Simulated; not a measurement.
# Quasiparticle gap of WSeS (2H monolayer (Janus)), part 2 of 2

Aim: the quasiparticle gap of WSeS (2H monolayer (Janus)), starting from PBEsol.

PBEsol, then G0W0 on it, plane waves, PAW. Known limits of the many-body steps: not at the basis limit; coarse mesh for a sheet; no spin-orbit coupling.

So far. Step 2 (Bands along the symmetry lines): The gap is indirect, with the least direct gap 0.005 eV higher. Step 3 (G0W0 on the 6×6×1 mesh): The gap on the mesh goes from 1.83 eV to 2.52 eV, a correction of +0.69 eV. Between the two edge states, bare exchange in place of the xc potential would open the gap by 4.65 eV, and correlation takes back 3.96 eV.

### Step 3. G0W0 on the 6×6×1 mesh (continued)

Level of this step: G0W0 on PBEsol, plane waves, PAW; PAW set soft_1.

How the two edges are built up, in eV (the quasiparticle level is the starting level plus Σx plus Σc less Vxc):

```
 run               edge  start      Σx     Σc     Vxc     Z     QP
G0W0        valence top  -5.46  -18.64   0.43  -18.05  0.74  -5.63
G0W0  conduction bottom  -3.63  -13.09  -3.54  -17.15  0.74  -3.11
```

### Step 4. What spin-orbit coupling does to the gap

The many-body steps leave out spin-orbit coupling, so its effect is taken from a two-component run, with twice the bands.

This step: DFT, PBEsol with spin-orbit coupling, plane waves, PAW; PAW set soft_1.

Contents of input.yaml:

```yaml
crystal:
  lattice:
    - [3.2071974962, 0.0, 0.0]
    - [-1.6035987481, 2.7775145067, 0.0]
    - [0.0, 0.0, 29.7]
  atoms:
    - { symbol: W, position: [0.3333333333, 0.6666666667, 0.5029145149] }
    - { symbol: S, position: [0.6666666667, 0.3333333333, 0.5545391362] }
    - { symbol: Se, position: [0.6666666667, 0.3333333333, 0.4454608638] }
  periodic: [true, true, false]
kpoints:
  mp_grid: { grid: [9, 9, 1] }
  band_path:
    path:
      - [0, 0, 0]
      - [0.5, 0, 0]
      - [0.3333333333333, 0.3333333333333, 0]
      - [0, 0, 0]
    npoints: 10
hamiltonian:
  xc: pbesol
  pseudopotentials: { kind: paw_fr, paw: { folder: soft_1 }, xc_functional: pbe }
scf:
  occupations: { method: fixed }
  n_extra_bands: 10
magnetization:
  noncollinear: true
  spin_orbit: true
output:
  eigenvalues: true
```

Started as:

```console
> dft run input.yaml --threads 8 --pin off --max-ram 17510MiB --backend cpu --events-out ev --progress --plain --runs-dir out
```

Numbers of over 12 decimals in the logs are rounded to 6 here.

The log of the run:

```text
[...]
non-collinear run that drives no moment, with spin-orbit: no starting moment large enough to seed its density (crystal.atoms[].spin), no starting occupations that ask for one, no magnetisation constraint and no magnetic field, so the semilocal B_xc is pinned to zero
Crystal: 3 atoms, lattice volume = 264.569 Å³
Basis set: ecut = 420 eV, 5259 PW (Γ)
Bands: 46, of which v1, the nominal top of the filled ones, is band 36 counted from 1 (35 counted from 0)
Symmetry: 6 space group operations + 6 with time reversal
[...]
k-points: 12 of 81 (time reversal used)
Projection manifold: j_resolved (fully-relativistic pseudo-atomic orbitals)
[...]
SCF iter   1: F=—  HF=-16593.612626 eV  |F-HF|=—  |Δ(HF+E_count)|=         —  Δρ=1.87e-2  dr2=1.53e0  dr2_m=0.00e0 (ungated)  ethr=3.10e-3  |M|=0.00e0 ∫|m|=0.00e0 μB  |m|>n=0.0e0 m-floor=0.0e0 τ_xc=0.0e0  β_m=0.30  ⟨swp⟩=7.5  Hψ=3057  notcnv=0  defer=67
[...]
spin=Noncollinear: Resta preconditioning applied to the charge; magnetization (m_x, m_y, m_z) channels mix plain (no charge-response kernel on spin).
SCF iter   2: F=—  HF=-16593.317381 eV  |F-HF|=—  |Δ(HF+E_count)|=   2.95e-1  Δρ=1.25e-2  dr2=5.87e-1  dr2_m=0.00e0 (ungated)  ethr=3.10e-3  |M|=0.00e0 ∫|m|=0.00e0 μB  |m|>n=0.0e0 m-floor=0.0e0 τ_xc=0.0e0  β_m=0.40  ⟨swp⟩=3.8  Hψ=978  notcnv=0  defer=67
[...]
SCF iter  10: F=-16593.177331 eV  HF=-16593.177331 eV  |F-HF|=7.48e-9  |Δ(HF+E_count)|=   2.67e-8  Δρ=2.78e-6  dr2=1.79e-8  dr2_m=0.00e0 (ungated)  ethr=2.78e-10  |M|=0.00e0 ∫|m|=0.00e0 μB  |m|>n=0.0e0 m-floor=0.0e0 τ_xc=0.0e0  ⟨swp⟩=28.4  Hψ=4532  notcnv=0
SCF 1 converged in 10 iterations: F = -16593.177331 eV  dr2 = 1.79e-8
[...]
SCF converged after 10 iterations
Magnetization: |M| = 0.0000 μB,  M = (+0.0000, +0.0000, +0.0000) μB
Absolute magnetization: 0.0000 μB (∫|m|)
  site 0: m = (+0.0000, +0.0000, +0.0000) μB, |m| = 0.0000 μB  (R = 0.99 Å)
  site 1: m = (+0.0000, +0.0000, +0.0000) μB, |m| = 0.0000 μB  (R = 0.99 Å)
  site 2: m = (+0.0000, +0.0000, +0.0000) μB, |m| = 0.0000 μB  (R = 1.04 Å)
Free energy (F): -16593.177331 eV
[...]
Internal energy: -16593.177331 eV  (E = F + TS)
E sigma→0 (E₀):  -16593.177331 eV
Fermi energy:    -5.233317 eV
[...]
--- Band table (eV; the first three rows and the last of 12) ---
  k-point 0: bands = [... 32 lower, -6.5499, -6.5499, -5.5485, -5.5485, -2.5089, -2.5089, -2.3980, -2.3980, ... 6 higher]
  k-point 1: bands = [... 32 lower, -6.7118, -6.6316, -5.6656, -5.6146, -2.8896, -2.8490, -2.6425, -2.5393, ... 6 higher]
  k-point 2: bands = [... 32 lower, -6.9658, -6.9433, -6.1329, -6.1015, -3.4713, -3.3099, -2.8072, -2.7659, ... 6 higher]
  k-point 11: bands = [... 32 lower, -7.8514, -7.7811, -5.6638, -5.2333, -3.6685, -3.6320, -2.3665, -2.3412, ... 6 higher]
  ° read free of the cell's end (the report's vacuum.weakly_bound_levels)
```

The job ended after 9.1 s (8 threads of AMD EPYC 9B14 (Zen 4), shared host; peak memory 2 GiB; 66 s of CPU time).

This step gave:

| Quantity | Value |
| --- | --- |
| filled bands | 36 |
| gap | 1.499 eV |
| valence top at | K |
| conduction bottom at | k = (0.167, 0.167, 0.000) |
| least direct gap | 1.565 eV |
| cell height | 29.7 Å |
| thickness between outer atoms | 3.240 Å |
| ionisation potential (top face) | 5.592 eV |
| electron affinity (top face) | 4.093 eV |

The gap stands −0.33 eV against PBEsol.

With spin-orbit coupling the PBEsol gap goes from 1.826 eV to 1.499 eV, a change of −0.327 eV, read at the same corners and edge points and on the mesh. Added to the G0W0 gap, 2.515 eV, it gives 2.188 eV.

### Step 5. Results

```yaml
pbesol_gap: 1.83 eV, indirect (only 5 meV under the direct gap)
g0w0_gap_on_the_mesh: 2.52 eV, from k = (0.333, 0.333, 0.000) to k = (0.167, 0.167, 0.000)
with_the_spin_orbit_change: 2.19 eV
gw_settings: 6×6×1 mesh, 512 empty bands, screening to 90 eV, PAW set soft_1 files
known_limits: not at the basis limit; coarse mesh for a sheet
```

**Reading.** G0W0 changes the gap by +0.69 eV, from 1.83 eV to 2.52 eV on the mesh: the valence edge shifts by −0.17 eV and the conduction edge by +0.52 eV on the run's own scale; in a sheet such absolute shifts are far from their band limit. Z is 0.74 and 0.74 at the edges, as usual for well-defined quasiparticles. The GW step took 1.9 min, about 53 times the 2.1 s of the PBEsol step. The run is at finite bands, cutoff and mesh; with a second rung (530 bands and 90 eV gave 2.52 eV, 960 bands and 135 eV 2.53 eV), a line in one over the bands estimates the limit at 2.56 eV on this mesh. Against experiment, by G0W0@PBEsol with the spin-orbit change: the direct gap of 2.35 eV lies +0.51 eV from the measured 1.84 eV (exciton, 300 K, 2024). An exciton line or allowed optical edge lies below the quasiparticle gap by the binding energy; a forbidden edge can push the onset above it. The computed sheet is free-standing; a substrate or cover screens it further and lowers both gap and binding, while the exciton line moves little. The step to the limit would move the fundamental gap by +0.04 eV. The calculation has static nuclei and no excitons; a measured gap holds zero-point and thermal motion, which mostly lowers it. The mesh in the plane is coarse for a sheet; gap and any exciton binding can still move on denser ones.

[Paths, hosts, dates, memory and timing lines, banners, echoed tables and standing remarks are left out of the program output.]

[Logs are printed without paths, hosts, clocks, repeated set-up lines and the standing remarks that a program may print on its own settings, such as how far it seeks lower states.]

[Runs of the session that timed out or met a known fault of the program may be left out.]

[Cells called generated may have been cut or substituted from an entry of the Crystallography Open Database or the Materials Project.]

[Hosts, paths, dates, database ids (printed as entryN), source tags and the programs' standing remarks are cut or masked in the printed files.]
